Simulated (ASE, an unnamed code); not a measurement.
# Convergence of a linear-scaling basis for C(110) slab, H on the bottom face, stepped (132 atoms)

Wanted: errors and times of a linear-scaling basis for C(110) slab, H on the bottom face, stepped (132 atoms). A setting counts as converged where the r.m.s. difference of forces stays under 1 % of the r.m.s. force.

Program: the unnamed code. Level of theory: Kohn-Sham DFT, r2SCAN+D3(BJ), PAW (set soft_2), plane waves. Results are calculated unless marked as measured.

**1. The structure**

The cell holds 132 atoms: 108 C and 24 H. Its edges and angles: a = 10.089 Å, b = 10.701 Å, c = 15.934 Å, α = 90.0°, β = 90.0°, γ = 90.0°. It derives from C (diamond-structure). Diamond-structure C (a = 3.567 Å), (110) slab of 5 atomic planes, 4 x 3 surface cells, H on the broken bonds of the bottom face, 10 Å of vacuum; the top repeat layer removed from part of the cell (two steps); displaced by a Gaussian of 0.02 Å. Regions: slab, 108 atoms (108 C); hydrogen, 24 atoms (24 H). Vacuum lies along c.

What the set-up can't give: Beside vacuum, support functions can miss their usual error bounds without a warning. The main run has no spin polarisation, so any moments at edges, vacancies or dangling bonds can't form in it. Only the Γ point is sampled, in a cell whose shortest periodic width is 10 Å.

**2. Plane-wave single point**

The first run fixes the reference, at a cutoff of 500 eV.

Input file input.yaml:

```yaml
crystal:
  lattice:
    - [10.089, 0.0, 0.0]
    - [0.0, 10.701, 0.0]
    - [0.0, 0.0, 15.93448]
  atoms:
    - { symbol: C, position: [0.87196, 0.17091, 0.37053] }
    - { symbol: C, position: [0.00066, 0.08152, 0.36931] }
    - { symbol: C, position: [0.99597, 0.00215, 0.44895] }
    - { symbol: C, position: [0.87532, 0.25287, 0.44927] }
    - { symbol: C, position: [0.87518, 0.16563, 0.52638] }
    - { symbol: C, position: [1.0e-05, 0.08638, 0.52766] }
    - { symbol: C, position: [0.99995, 0.00031, 0.60561] }
    - { symbol: C, position: [0.87378, 0.24838, 0.60629] }
    - { symbol: C, position: [0.00032, 0.08581, 0.68633] }
    - { symbol: C, position: [0.12707, 0.16596, 0.37165] }
    - { symbol: C, position: [0.24739, 0.08544, 0.3705] }
    - { symbol: C, position: [0.24824, 0.00488, 0.44971] }
    - { symbol: C, position: [0.12365, 0.25338, 0.44828] }
    - { symbol: C, position: [0.12511, 0.1655, 0.52836] }
    - { symbol: C, position: [0.24883, 0.08587, 0.5272] }
    - { symbol: C, position: [0.25214, 0.0017, 0.60834] }
    - { symbol: C, position: [0.12606, 0.24864, 0.60722] }
    - { symbol: C, position: [0.12351, 0.16621, 0.68903] }
    - { symbol: C, position: [0.24825, 0.08572, 0.68619] }
    - { symbol: C, position: [0.87288, 0.5008, 0.37114] }
    - { symbol: C, position: [0.99983, 0.41706, 0.37004] }
    - { symbol: C, position: [0.99867, 0.33538, 0.44534] }
    - { symbol: C, position: [0.87724, 0.5826, 0.44841] }
    - { symbol: C, position: [0.87348, 0.50076, 0.52744] }
    - { symbol: C, position: [0.99795, 0.41811, 0.53061] }
    - { symbol: C, position: [0.99698, 0.33653, 0.60607] }
    - { symbol: C, position: [0.87437, 0.58664, 0.60652] }
    - { symbol: C, position: [0.9993, 0.41456, 0.68609] }
    - { symbol: C, position: [0.37422, 0.16702, 0.36792] }
    - { symbol: C, position: [0.49886, 0.08114, 0.37166] }
    - { symbol: C, position: [0.49842, 0.99658, 0.44843] }
    - { symbol: C, position: [0.37267, 0.2531, 0.449] }
    [... 94 atom lines left out ...]
    - { symbol: H, position: [0.62863, 0.5604, 0.31571] }
    - { symbol: H, position: [0.7508, 0.35621, 0.31312] }
    - { symbol: H, position: [0.37406, 0.88824, 0.31326] }
    - { symbol: H, position: [0.49747, 0.69003, 0.31447] }
    - { symbol: H, position: [0.62245, 0.89497, 0.31342] }
    - { symbol: H, position: [0.75212, 0.69333, 0.31347] }
kpoints:
  mp_grid: { grid: [1, 1, 1] }
hamiltonian:
  xc: r2scan
  dispersion: d3bj
scf:
  occupations: { method: gaussian, width: 0.025 }
output:
  forces: true
  populations: true
  dos:
    method: { smearing: { sigma: 0.08 } }
    de: 0.1
    projected:
      site_lists:
        C: [C]
        H: [H]
        hydrogen: [108, 109, 110, 111, 112, 113, 114, 115, 116, 117, 118, 119, 120, 121, 122, 123, 124, 125, 126, 127, 128, 129, 130, 131]
  eigenvalues: true
  write_density: true
  write_potential: true
  volumetric_format: npy
```

Run with:

```sh
$ dft run input.yaml --threads 8 --pin off --max-ram 15872MiB --backend cpu --events-out ev --progress --plain --runs-dir out
```

What it wrote:

```text
Warning: the engine holds no damping parameters fitted to this dispersion correction and functional, so the run takes those fitted to r2scan beside the three-body term, which d3bj leaves out (hamiltonian.dispersion, under Limitations)
Engine: dft, aarch64-unknown-linux-gnu
Pseudopotentials: kind: paw
Pseudopotential: C, paw, valence charge 4, recommended cutoff 500 eV (meta_gga), C.paw
Pseudopotential: H, paw, valence charge 1, recommended cutoff 500 eV (meta_gga), H.paw
[... 6 lines on functional and potentials left out ...]
Crystal: 132 atoms, lattice volume = 1720.325 Å³
Basis set: ecut = 500 eV, 43657 PW (Γ), exchange–correlation on 300×320×480 points (64 copies of the dense FFT grid, shifted against one another)
Bands: 360, of which v1, the nominal top of the filled ones, is band 228 counted from 1 (227 counted from 0)
Symmetry: 1 space group operations
Space group: P1 (ITA 1), of the structure as read, at distance tolerance 1.2e-4 Å
k-points: 1
[... 6 lines on functional and potentials left out ...]
Initial density: superposition of atomic densities (neutral atoms: chi_scale 0, normalization atom), corrected by the library's trained network
Initial wavefunctions: pseudopotential atomic-orbital guess
Functional: x = r2scan, c = r2scan; τ floored in thin density (d = 2e-4 eV/Å³)
SCF iter   1: F=—  HF=-27503.521150 eV  |F-HF|=—  |Δ(HF+E_count)|=         —  Δρ=1.64e-2  dr2=2.97e1  dr2_τ=1.74e1  ethr=1.77e-3  ⟨swp⟩=7.0  Hψ=1870  notcnv=0  defer=107
preconditioner: auto → LDOS  [insulator: Δε(μ)=0.026 eV  Ē_g=16.009 eV  σ=0.025 eV  W_gap=0.53  n_scr=302 (ndim 8)  ℏωp=19.1 eV  f_vac=0.492  D(μ)=71.69/eV (n_scr^D=616)  ε∞_Penn≈2.4  β→1.0]
SCF iter   2: F=—  HF=-27503.976790 eV  |F-HF|=—  |Δ(HF+E_count)|=   4.56e-1  Δρ=9.52e-3  dr2=4.00e0  dr2_τ=2.22e-1  ethr=1.77e-3  ⟨swp⟩=3.0  Hψ=607  notcnv=0  defer=124
SCF iter   3: F=—  HF=-27503.690469 eV  |F-HF|=—  |Δ(HF+E_count)|=   2.86e-1  Δρ=5.43e-3  dr2=1.77e0  dr2_τ=5.14e-2  ethr=8.77e-4  ⟨swp⟩=2.0  Hψ=340  notcnv=0  defer=124
SCF iter   4: F=—  HF=-27503.577448 eV  |F-HF|=—  |Δ(HF+E_count)|=   1.13e-1  Δρ=3.77e-3  dr2=8.42e-1  dr2_τ=8.55e-3  ethr=3.88e-4  ⟨swp⟩=2.0  Hψ=420  notcnv=0  defer=124
SCF iter   5: F=—  HF=-27503.513039 eV  |F-HF|=—  |Δ(HF+E_count)|=   6.44e-2  Δρ=3.15e-3  dr2=4.60e-1  dr2_τ=3.99e-3  ethr=1.85e-4  ⟨swp⟩=2.0  Hψ=347  notcnv=0  defer=124
SCF iter   6: F=—  HF=-27503.477742 eV  |F-HF|=—  |Δ(HF+E_count)|=   3.53e-2  Δρ=2.18e-3  dr2=1.65e-1  dr2_τ=2.10e-3  ethr=1.01e-4  ⟨swp⟩=2.0  Hψ=391  notcnv=0  defer=124
SCF iter   7: F=—  HF=-27503.468822 eV  |F-HF|=—  |Δ(HF+E_count)|=   8.92e-3  Δρ=1.44e-3  dr2=6.32e-2  dr2_τ=7.84e-4  ethr=3.62e-5  ⟨swp⟩=2.0  Hψ=419  notcnv=0  defer=124
SCF iter   8: F=—  HF=-27503.466702 eV  |F-HF|=—  |Δ(HF+E_count)|=   2.12e-3  Δρ=1.17e-3  dr2=4.53e-2  dr2_τ=4.00e-4  ethr=1.39e-5  ⟨swp⟩=2.0  Hψ=368  notcnv=0  defer=124
SCF iter   9: F=—  HF=-27503.464778 eV  |F-HF|=—  |Δ(HF+E_count)|=   1.92e-3  Δρ=7.79e-4  dr2=1.67e-2  dr2_τ=4.64e-4  ethr=9.93e-6  ⟨swp⟩=3.0  Hψ=437  notcnv=0  defer=124
SCF iter  10: F=—  HF=-27503.464489 eV  |F-HF|=—  |Δ(HF+E_count)|=   2.89e-4  Δρ=5.60e-4  dr2=8.33e-3  dr2_τ=7.40e-5  ethr=3.66e-6  ⟨swp⟩=1.0  Hψ=236  notcnv=0  defer=124
[...]
SCF iter  19: F=—  HF=-27503.463286 eV  |F-HF|=—  |Δ(HF+E_count)|=   6.55e-4  Δρ=3.36e-5  dr2=3.67e-5  dr2_τ=6.10e-7  ethr=1.78e-8  ⟨swp⟩=2.0  Hψ=336  notcnv=0  defer=124
SCF iter  20: F=—  HF=-27503.463285 eV  |F-HF|=—  |Δ(HF+E_count)|=   9.39e-7  Δρ=2.47e-5  dr2=2.12e-5  dr2_τ=3.35e-7  ethr=8.05e-9  ⟨swp⟩=2.0  Hψ=388  notcnv=0  defer=124
SCF iter  21: F=—  HF=-27503.463285 eV  |F-HF|=—  |Δ(HF+E_count)|=   8.41e-8  Δρ=1.90e-5  dr2=1.31e-5  dr2_τ=8.15e-8  ethr=4.65e-9  ⟨swp⟩=1.0  Hψ=236  notcnv=0  defer=124
SCF iter  22: F=—  HF=-27503.463285 eV  |F-HF|=—  |Δ(HF+E_count)|=   2.62e-8  Δρ=1.26e-5  dr2=5.82e-6  dr2_τ=9.84e-8  ethr=2.87e-9  ⟨swp⟩=2.0  Hψ=336  notcnv=0  defer=124
SCF iter  23: F=—  HF=-27503.463285 eV  |F-HF|=—  |Δ(HF+E_count)|=   1.25e-7  Δρ=8.64e-6  dr2=2.69e-6  dr2_τ=1.68e-8  ethr=1.28e-9  ⟨swp⟩=2.0  Hψ=420  notcnv=0  defer=124
SCF iter  24: F=—  HF=-27503.463285 eV  |F-HF|=—  |Δ(HF+E_count)|=   1.37e-7  Δρ=6.88e-6  dr2=1.57e-6  dr2_τ=1.52e-8  ethr=5.91e-10  ⟨swp⟩=2.0  Hψ=423  notcnv=0  defer=124
SCF iter  25: F=—  HF=-27503.463285 eV  |F-HF|=—  |Δ(HF+E_count)|=   2.76e-8  Δρ=4.86e-6  dr2=7.24e-7  dr2_τ=1.24e-8  ethr=3.43e-10  ⟨swp⟩=2.0  Hψ=331  notcnv=0  defer=124
SCF iter  26: F=—  HF=-27503.463285 eV  |F-HF|=—  |Δ(HF+E_count)|=   3.04e-8  Δρ=3.41e-6  dr2=3.65e-7  dr2_τ=3.81e-9  ethr=1.59e-10  ⟨swp⟩=2.0  Hψ=453  notcnv=0  defer=124
SCF iter  27: F=—  HF=-27503.463285 eV  |F-HF|=—  |Δ(HF+E_count)|=   2.39e-8  Δρ=2.49e-6  dr2=1.92e-7  dr2_τ=1.25e-9  ethr=8.00e-11  ⟨swp⟩=2.0  Hψ=237  notcnv=0  defer=124
SCF iter  28: F=-27503.463285 eV  HF=-27503.463285 eV  |F-HF|=5.29e-8  |Δ(HF+E_count)|=   2.67e-8  Δρ=1.72e-6  dr2=9.80e-8  dr2_τ=7.28e-10  ethr=2.19e-11  ⟨swp⟩=29.0  Hψ=4278  notcnv=0
SCF 1 converged in 28 iterations: F = -27503.463285 eV  dr2 = 9.80e-8
  greatest PAW one-centre occupation: 0.681 electrons in one spin orbital (limit 2), on the C atom at site 36 (counted from 0), in its partial waves of l = 0
WARN: The output density's exchange-correlation potential varies sharply where the density is thin. Do not read a vacuum level from v_tot or v_xc, or from such a field of the output density. On a cell that repeats whose density bears no net charge and no dipole along the vacuum's axis use v_es (v_loc + v_h of the components); [...]
SCF converged after 28 iterations
Free energy (F): -27503.463285 eV
Harris-Foulkes:  -27503.463285 eV  (|F-HF|=5.29e-8)
Internal energy: -27503.428191 eV  (E = F + TS)
E sigma→0 (E₀):  -27503.445738 eV
Entropy (-TS):   -0.035094 eV (-0.266 meV/atom)
Fermi energy:    2.299056 eV
--- Per-component energies (eV) ---
  E_band       = -3241.032387
  E_kinetic    = 10087.764591
  E_local      = -181753.572867  (includes V_loc(G=0)·N_el)
  E_nonlocal   = 2881.099353
  E_hartree    = 86611.181336
  E_xc         = -5323.547393
  E_vxc        = -7367.121061  (∫ρ·V_xc dr)
  E_paw        = -10878.034281  (= ΣΔE_a)
  E_vpaw       = -709.723645  (= ΣTr[D̂ρ^β])
  E_aug_tail   = -0.011941  (compensation charges beyond the density's cutoff)
  E_vtau       = 398.158511  (kinetic-family band-sum trace: ∫τ·v_τ [+ j·A + Jᵃ·Aᵃ] dr)
  E_ewald      = 70881.580262
  E_disp       = -7.211687  (pairwise vdW)
  E_core_change = -2.675564  (= ΣΔE_core)
  E_smearing   = -0.035094  (= −TS)
  E_closure    = 0.000000  (closes the sum)
  Σ components = -27503.463285   (vs F -27503.463285, Δ=0.00e0)
--- Forces (eV/Å), atoms counted from 1 ---
  atom   1  C      1.25844481    -2.84333430    -0.06298792
  atom   2  C     -0.67919554     2.70482512     0.99669004
  atom   3  C      1.58246691    -0.90540483    -0.40291428
  atom   4  C     -0.31009712    -0.17161435    -0.88788980
  atom   5  C     -0.01099265     1.03690538     1.45059554
  atom   6  C     -0.12089886    -0.57466833    -0.41175664
  atom   7  C     -1.27264218    -0.59856738     2.22647336
  atom   8  C      0.55574359     2.38203489    -0.76148424
  atom   9  C      2.76860513     2.96925674    -1.89001588
  atom  10  C     -1.66836585     0.06856414    -1.49157817
  atom  11  C      1.33648882     0.33812067    -0.31234350
  atom  12  C      0.52257928    -2.21073510    -0.38062360
  atom  13  C      0.78216227    -0.97719658     0.14708991
  atom  14  C     -0.70856836     1.12033367    -0.25588468
[...]
atom 131  H      0.21776261    -0.82463653     0.55160578
  atom 132  H     -0.28997039     0.27573482     0.02307628
  max |Σ_I F_I| component: 5.26e-5 eV/Å
--- Band table (eV) ---
  k-point 0: bands = ["-20.1276", "-19.1151", "-19.0492", "-18.9633", [... 344 levels ...], "11.4758", "11.5037", "11.5615", "11.5897", "11.5967", "11.6443", "11.6819", "11.7100", "11.7379", "11.7908", "11.8176", "11.8653"]
--- Löwdin populations: 132 sites ---
  site symbol       q [e]
     0      C      4.1213
     1      C      4.1199
     2      C      3.9751
[...]
131      H      0.8464
  spilling = 0.006296 (of n_electrons = 456.000000)
```

It took 71 s on 8 threads of Arm Neoverse V1, shared host; peak memory 4.4 GiB; 9 min of CPU time.

The program notes that the exchange-correlation potential is rough where the density is thin. Further notices: dispersion damping borrowed.

The run gave:

```yaml
free_energy: -27503.4633 eV
free_energy_per_atom: -208.3596 eV/atom
scf_cycles: 28
r_m_s_force_component: 1.505 eV/Å
longest_force: 6.817 eV/Å
fermi_energy: 2.299 eV
levels_partly_filled_by_over_2_per_cent: 3
spilling_of_the_projection: 0.006296
```

Neighbours are counted within 1.85 Å (C-C), 1.34 Å (C-H).

Length of the force by element and coordination:

```tsv
element	coordination	atoms	mean length of the force (eV/Å)	spread	least	most
C	all	108	2.44	1.45	0.249	6.82
C	2	6	4.94	0.307	4.48	5.48
C	3	18	4.10	1.71	1.24	6.82
C	4	84	1.91	0.869	0.249	5.36
H	all	24	0.854	0.569	0.217	2.59
```

Löwdin charges by element and coordination (they lack the spilled electrons, 0.022 e an atom on average):

```tsv
element	coordination	atoms	mean charge (e)	spread	least	most
C	all	108	-0.0081	0.0596	-0.133	0.06
C	2	6	-0.0157	0.0062	-0.0248	-0.0054
C	3	18	-0.0035	0.0196	-0.0335	0.0271
C	4	84	-0.0086	0.0669	-0.133	0.06
H	all	24	0.156	0.0112	0.132	0.186
```

By region:

```tsv
region	atoms	mean length of the force (eV/Å)
slab	108	2.44
hydrogen	24	0.854
```

States in the cell by windows of 1 eV, zero at the Fermi level; the larger projections on atomic orbitals stand beside the total:

```tsv
from (eV)	to (eV)	total	C p	C s	H s	hydrogen
-18	-17	21.5	7.9	12.9	0.5	0.5
-17	-16	16.9	6.1	10.2	0.5	0.5
-16	-15	12.2	4.8	6.9	0.4	0.4
-15	-14	7.5	3.2	4.0	0.3	0.3
-14	-13	22.4	12.4	9.0	0.8	0.8
-13	-12	27.4	16.5	9.2	1.5	1.5
-12	-11	16.5	10.1	5.7	0.7	0.7
-11	-10	16.2	11.2	4.0	1.0	1.0
-10	-9	22.6	17.0	3.8	1.6	1.6
-9	-8	35.9	29.2	4.3	2.3	2.3
-8	-7	34.8	29.7	3.1	1.8	1.8
-7	-6	35.7	30.5	2.7	2.3	2.3
-6	-5	47.4	42.6	2.1	2.6	2.6
-5	-4	31.1	28.8	1.0	1.2	1.2
-4	-3	24.7	22.7	0.7	1.2	1.2
-3	-2	15.1	13.9	0.8	0.4	0.4
-2	-1	14.8	13.3	1.2	0.1	0.1
-1	0	15.4	13.7	1.4	0.1	0.1
0	1	14.4	12.3	1.8	0.1	0.1
1	2	5.4	4.6	0.7	0.0	0.0
2	3	10.6	7.8	1.1	0.6	0.6
3	4	8.0	1.5	1.1	2.4	2.4
4	5	12.2	2.5	1.7	2.5	2.5
```

The curve was stored every 0.10 eV, coarse against its broadening of 0.08 eV, so these counts are rough.

Between -23 and -18 eV lie 39 more states.

The levels nearest the highest filled one (over half full), pooled over k-points and spins:

```tsv
level less the highest filled one (eV)	occupation
-0.869	2
-0.802	2
-0.688	2
-0.219	2
-0.191	2
0	1.03
0.0081	0.676
0.0194	0.291
0.301	0
0.330	0
0.364	0
0.493	0
```

Planar average of the electrostatic potential energy along the normal, with the Fermi level as zero, after a running mean with a triangular window 4 Å wide at its base:

```tsv
height (Å)	potential energy (eV)
0.0	4.39
0.4	4.22
0.9	3.99
1.3	3.82
1.9	3.59
2.3	3.41
2.7	3.19
3.2	2.66
3.6	1.93
4.1	0.12
4.5	-1.76
4.9	-3.87
5.4	-6.97
5.8	-8.98
6.4	-10.48
6.8	-11.34
7.2	-11.77
7.7	-11.53
8.1	-11.58
8.6	-11.32
9.0	-10.50
9.4	-9.72
10.0	-7.89
10.4	-5.71
10.9	-2.92
11.3	-0.71
11.7	1.49
12.2	3.52
12.6	4.46
13.1	5.18
13.5	5.29
13.9	5.21
14.5	5.01
14.9	4.84
15.4	4.61
15.8	4.44
```

Valence density in the cb plane at fractional x = 0.000, with atoms of C and H within 0.2 Å of it. It is the smooth field of the valence electrons, not physical close to the nuclei.

Values in e/Å³, 13 rows by 16 columns, each cell a mean:
```
0.0 0.0 0.0 0.0 0.1 0.2 0.4 1.0 0.2 0.9 0.5 0.1 0.0 0.0 0.0 0.0
0.0 0.0 0.0 0.0 0.0 0.1 0.2 0.2 0.2 0.2 0.2 0.1 0.0 0.0 0.0 0.0
0.0 0.0 0.0 0.0 0.1 0.7 0.7 0.3 1.1 0.3 0.6 0.8 0.1 0.0 0.0 0.0
0.0 0.0 0.0 0.0 0.3 1.8 1.5 1.3 1.6 1.3 1.4 1.0 0.1 0.0 0.0 0.0
0.0 0.0 0.0 0.0 0.1 0.5 0.8 1.3 0.4 1.2 0.8 0.2 0.0 0.0 0.0 0.0
0.0 0.0 0.0 0.0 0.0 0.1 0.2 0.3 0.1 0.3 0.2 0.1 0.0 0.0 0.0 0.0
0.0 0.0 0.0 0.0 0.0 0.4 0.5 0.2 0.7 0.2 0.3 0.4 0.0 0.0 0.0 0.0
0.0 0.0 0.0 0.0 0.2 1.4 1.4 0.8 1.6 1.0 1.2 1.1 0.1 0.0 0.0 0.0
0.0 0.0 0.0 0.0 0.3 0.9 1.2 1.5 0.8 1.5 1.1 0.4 0.0 0.0 0.0 0.0
0.0 0.0 0.0 0.0 0.0 0.1 0.3 0.6 0.1 0.6 0.3 0.1 0.0 0.0 0.0 0.0
0.0 0.0 0.0 0.0 0.0 0.2 0.3 0.1 0.4 0.2 0.2 0.3 0.0 0.0 0.0 0.0
0.0 0.0 0.0 0.0 0.1 1.0 1.1 0.5 1.5 0.6 0.9 1.1 0.1 0.0 0.0 0.0
0.0 0.0 0.0 0.0 0.3 1.5 1.4 1.6 1.2 1.5 1.3 0.7 0.1 0.0 0.0 0.0
```
Columns run along c (15.9 Å), rows up along b (10.7 Å). Atoms in or near the plane, at fractional coordinates: C at (0.37, 0.08), C at (0.45, 0.00), C at (0.53, 0.09), C at (0.61, 0.00), C at (0.69, 0.09), C at (0.37, 0.42), C at (0.45, 0.34), C at (0.53, 0.42), C at (0.61, 0.34), C at (0.69, 0.41), C at (0.37, 0.75), C at (0.45, 0.67), C at (0.53, 0.75), C at (0.61, 0.67) and more.

Electrostatic potential energy in the cb plane at fractional x = 0.000, with atoms of C and H within 0.2 Å of it. With pseudopotentials it is smooth inside the atoms' cores, unlike the true potential.

Values in eV, 13 rows by 16 columns, each cell a mean:
```
  7   6   6   5   3   2  -5 -23   1 -22  -6   7   8   8   7   7
  7   6   6   5   5   3   3   2   2   3   4   6   8   8   7   7
  7   6   6   5   4 -13 -12   0 -27  -1 -12 -16   7   8   7   7
  7   6   6   5  -2 -37 -30 -22 -41 -23 -28 -25   7   8   7   7
  7   6   6   5   1  -5 -13 -39  -1 -34 -16   5   8   8   7   7
  7   6   6   5   4   4   2   0   3   1   4   7   8   8   7   7
  7   6   6   5   5  -3  -5   2 -10   2  -1  -2   8   8   7   7
  7   6   6   5   2 -32 -34  -8 -52 -14 -28 -34   7   8   7   7
  7   6   6   5  -4 -15 -21 -43  -7 -42 -21  -1   8   8   7   7
  7   6   6   5   4   4  -1  -7   3  -6   1   7   8   8   7   7
  7   6   6   5   5   2   1   2  -1   3   3   3   8   8   7   7
  7   6   6   5   4 -25 -26  -3 -46  -5 -23 -29   7   8   7   7
  7   6   6   5  -5 -27 -24 -38 -21 -35 -23 -11   7   8   7   7
```
Columns run along c (15.9 Å; values clipped at the 3rd and 97th percentile), rows up along b (10.7 Å). Atoms in or near the plane, at fractional coordinates: C at (0.37, 0.08), C at (0.45, 0.00), C at (0.53, 0.09), C at (0.61, 0.00), C at (0.69, 0.09), C at (0.37, 0.42), C at (0.45, 0.34), C at (0.53, 0.42), C at (0.61, 0.34), C at (0.69, 0.41), C at (0.37, 0.75), C at (0.45, 0.67), C at (0.53, 0.75), C at (0.61, 0.67) and more.

Mean Löwdin charges: C -0.01, H +0.16 e (they miss 0.63 % of the electrons, so they add up to more than the cell's charge). Charges this small depend on the projection, at times even in sign. Within 0.4 eV of the Fermi level the largest share is C p (87 % of the projected weight). The potential slopes across the vacuum by 0.43 eV/Å: the slab bears a dipole, and with periodic images along the normal there is no flat vacuum level to read.

(Continued in part 2 of 2.)

[Logs are printed without paths, hosts, clocks, repeated set-up lines and the standing remarks that a program may print on its own settings, such as how far it seeks lower states.]

[Hosts, paths, dates, database ids (printed as entryN), source tags and the programs' standing remarks are cut or masked in the printed files.]
